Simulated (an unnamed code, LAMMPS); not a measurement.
# How settings change the result for aqueous H3O+ and Cl-, 1.7 mol of acid per kg of water at 280 K (208 atoms), part 4 of 4

One fixed geometry of aqueous H3O+ and Cl-, 1.7 mol of acid per kg of water at 280 K (208 atoms) is solved on a ladder of settings. A setting counts as converged where the r.m.s. difference of forces stays under 1 % of the r.m.s. force.

unnamed code; Kohn-Sham DFT, PBE+D3(BJ), PAW (set soft_2), plane waves.

The cell: 68 O, 138 H and 2 Cl. The network of contacts between molecules at the start is that of the classical potential that made the cell. The density was typed from a rule of thumb and may lie off the real one at this temperature. Only the Γ point is sampled in the main run, in a cell whose shortest periodic width is 13 Å.

So far. Step 10 (Cutoff 350 eV): Forces differ from the reference by 9.2 meV/Å r.m.s., 1.8 % of their size, over a tolerance of 1 %; the energy by +36 meV/atom, the pressure by +0.078 GPa and the gap by -0.0096 eV. Step 11 (Functional HSE06+D3(BJ)): Forces differ from the reference by 353 meV/Å r.m.s., 68 % of their size; the pressure by -2.1 GPa and the gap by +1.9 eV. It took 8.9 min and 15 cycles; the reference's time can't be set against it, since the two runs asked for unlike analyses.

### Step 14. Structure statistics

These statistics describe the geometry on which the runs were made.

Density 1.03 g/cm³, 10.08 Å³ an atom.

Pair distribution functions g(r), in bins of 0.2 Å:

```
r (Å)  total   H-H   H-O  H-Cl   O-O  O-Cl  Cl-Cl
 0.90   2.71  0.00  6.25  0.00  0.00  0.00   0.00
 1.10   2.60  0.00  6.00  0.00  0.00  0.00   0.00
 1.30   0.00  0.00  0.00  0.00  0.00  0.00   0.00
 1.50   0.03  0.04  0.04  0.00  0.00  0.00   0.00
 1.70   1.57  2.41  1.18  0.00  0.00  0.00   0.00
 1.90   0.59  0.21  1.15  0.00  0.00  0.00   0.00
 2.10   0.62  0.85  0.45  3.99  0.00  0.00   0.00
 2.30   0.70  1.30  0.17  4.02  0.00  0.00   0.00
 2.50   0.65  1.27  0.17  0.00  0.16  0.00   0.00
 2.70   0.82  0.87  0.35  0.41  2.60  0.00   0.00
 2.90   0.91  0.71  0.90  0.34  1.94  0.00   0.00
 3.10   1.11  0.82  1.40  0.00  1.01  5.03   0.00
 3.30   1.27  0.92  1.68  0.29  1.06  2.85   0.00
 3.50   1.07  1.00  1.18  1.22  0.94  0.00   0.00
 3.70   1.13  1.09  1.15  3.12  0.97  0.88   0.00
 3.90   1.08  1.10  1.10  0.99  0.99  0.00   0.00
 4.10   1.06  1.22  0.90  0.88  1.07  1.08   0.00
 4.30   0.97  0.95  1.03  0.66  0.91  0.65   0.00
 4.50   0.94  1.02  0.87  0.89  0.96  0.62   0.00
 4.70   0.98  1.06  0.89  1.35  0.92  1.39   0.00
 4.90   0.96  0.98  0.94  0.88  0.94  1.79   0.00
 5.10   1.03  1.04  0.99  0.46  1.15  1.65   0.00
 5.30   0.95  0.82  1.05  0.97  1.07  1.53   0.00
 5.50   0.92  0.94  0.92  1.59  0.76  0.60   0.00
 5.70   1.01  0.98  1.08  1.31  0.92  0.75   0.00
 5.90   1.02  1.05  1.02  0.88  0.97  0.35   0.00
 6.10   1.03  1.02  1.05  0.74  1.04  1.31   0.00
 6.30   1.01  1.06  0.98  0.69  1.00  0.61   0.00
```

Bonds by pair of elements; cutoffs follow the first minimum of g(r), held within bounds set by covalent radii, and pairs that aren't listed don't count as bonded:

```
pair A-B  cutoff (Å)  bonds  mean length (Å)  spread (Å)  shortest (Å)  B about A  A about B
     H-O        1.21    138                1       0.005         0.967          1       2.03
```

How many atoms have how many bonded neighbours:

```
element  mean  0    1   2  3
     Cl     0  2    0   0  0
      H     1  0  138   0  0
      O  2.03  0    0  66  2
```

Hydrogen bonds between water molecules (O–O under 3.5 Å, H–O···O angle under 30°):

```
hydrogen bonds to other water  molecules
                            0          0
                            1          2
                            2         11
                            3         26
                            4         23
                            5          4
```

First shells of the ions:

```
ion  count           shell  mean number
 Cl      2  H within 2.9 A            7
```

Counting bonds as in the table, all H atoms have 1 and 97 % of O atoms have 2 bonded neighbours. The 66 water molecules hold 3.24 hydrogen bonds each to other water on average, with a mean O–O distance of 2.86 Å. Ion shells in this frame: Cl 7.0 (H within 2.9 Å).

The surroundings of H3, which bears the longest force, nearest first, numbered as they follow in the input and with coordinates relative to it.

```
atom      x      y      z  distance (Å)  bonds  Löwdin charge (e)     Fx     Fy  Fz (eV/Å)
  H3   0.00   0.00   0.00          0.00      1               0.43  -0.22  -1.75       1.52
  O1   0.06   0.57  -0.77          0.97      3              -0.49  -0.30   1.19      -1.33
  H4   0.94   1.05  -0.64          1.55      1               0.42   0.44  -0.49      -0.47
  H2   0.06  -0.04  -1.60          1.60      1               0.43   0.56   0.28       0.41
 O72  -0.15  -1.31   1.09          1.71      2              -0.71  -0.65   0.21      -0.01
 H73  -1.12  -1.54   1.15          2.23      1               0.38   1.15  -0.34       0.30
 H74   0.39  -1.97   1.62          2.58      1               0.40  -0.51   0.22      -0.52
 O36   2.65   0.73  -0.15          2.75      2              -0.69  -0.08   0.15       0.59
O132  -1.71  -1.18  -2.04          2.92      2              -0.72  -0.08  -0.66      -0.21
 H86   2.80  -1.13  -0.06          3.02      1               0.39  -0.15  -0.84       0.20
 O99   1.33  -0.77  -2.73          3.13      2              -0.74   0.21  -0.40      -0.21
```

The column of bonds counts only the pairs H-O within 1.21 Å; other neighbours, such as metal atoms beside each other in a compound, aren't counted, and periodic images can show an atom twice.

### Step 15. Summary of results

```json
{
  "free energy per atom": "-206.5971 eV/atom",
  "pressure": "-2.616 GPa",
  "r.m.s. force component": "0.5215 eV/Å",
  "gap (highest filled to lowest empty level)": "3.933 eV",
  "wall time of the 9 DFT runs": "38 min"
}
```

Tightening the reference moves its forces by 1.1 % with a cutoff of 500 eV, 0.074 % with the k-mesh 2×2×2 and 0.0012 % with the preset high at the same cutoff, so it isn't converged in the basis. Of the other numerical variants, cutoff 350 eV (1.8 %), support functions high (2.4 %) and support functions medium (2.4 %) lie over 1 %. Among the changes of functional, dispersion, potentials or spin set against this reference, functional PBE0+D3(BJ) moves the forces most, by 354 meV/Å r.m.s. (68 %). At 208 atoms the fastest of the runs at a preset level, support functions medium, takes roughly 5.6 times the time of plane waves (whose run also made extra analyses, so the like-for-like ratio is larger), in 12 SCF cycles against 9. In energy the support functions at preset levels lie below plane waves at 420 eV. Their grid holds more waves than that cutoff, so part of the difference is likely the reference's own basis error. The gap changes by +2.65 eV with PBE0 (besides, the parameters of the dispersion term change with the functional).

Filled and empty levels are parted by 3.93 eV (at Γ alone); a semilocal functional tends to put such gaps too low. In a disordered cell it changes from sample to sample and from frame to frame. Counting bonds as in the table, all H atoms have 1 and 97 % of O atoms have 2 bonded neighbours. The 66 water molecules hold 3.24 hydrogen bonds each to other water on average, with a mean O–O distance of 2.86 Å.

**Limits.** The force components of 0.52 eV/Å r.m.s. hold both thermal displacement and the mismatch between the potential that made the cell and DFT, above all in bond lengths inside molecules. The pressure of -2.6 GPa is that of one thermal frame, in which the classical model's bond lengths enter as well as the volume, without the kinetic term and with the strain of bonds inside molecules.

Wall times in the study that this comes from, which may hold more runs than are used here (H69ClO34, 208 atoms), on shared hosts:

| program | run | level | k-mesh | cutoff | hardware | runs | wall time |
| --- | --- | --- | --- | --- | --- | --- | --- |
| unnamed code | SCF and DOS | PBE+D3(BJ) | 1×1×1 | 420 eV | 4 threads of Intel Xeon 6975P-C (Granite Rapids) | 2 | 31 to 33 s each |
| unnamed code | SCF and DOS | PBE+D3(BJ) | 2×2×2 | 420 eV | 4 threads of Intel Xeon 6975P-C (Granite Rapids) | 1 | 4.4 min |
| unnamed code | SCF and DOS | PBE+D3(BJ), medium-accuracy support functions | 1×1×1 | 464 eV | 4 threads of Intel Xeon 6975P-C (Granite Rapids) | 1 | 2.9 min |
| unnamed code | SCF and DOS | PBE+D3(BJ) | 1×1×1 | 500 eV | 4 threads of Intel Xeon 6975P-C (Granite Rapids) | 1 | 38 s |
| unnamed code | SCF and DOS | PBE0+D3(BJ) | 1×1×1 | 420 eV | 4 threads of Intel Xeon 6975P-C (Granite Rapids) | 1 | 8.9 min |
| unnamed code | SCF and DOS | PBE+D3(BJ), high-accuracy support functions | 1×1×1 | 631 eV | 4 threads of Intel Xeon 6975P-C (Granite Rapids) | 1 | 11 min |
| unnamed code | SCF and DOS | PBE+D3(BJ) | 1×1×1 | 350 eV | 4 threads of Intel Xeon 6975P-C (Granite Rapids) | 1 | 24 s |
| unnamed code | SCF and DOS | HSE06+D3(BJ) | 1×1×1 | 420 eV | 4 threads of Intel Xeon 6975P-C (Granite Rapids) | 1 | 8.9 min |

[Logs are printed without paths, hosts, clocks, repeated set-up lines and the standing remarks that a program may print on its own settings, such as how far it seeks lower states.]

[Hosts, paths, dates, database ids (printed as entryN), source tags and the programs' standing remarks are cut or masked in the printed files.]
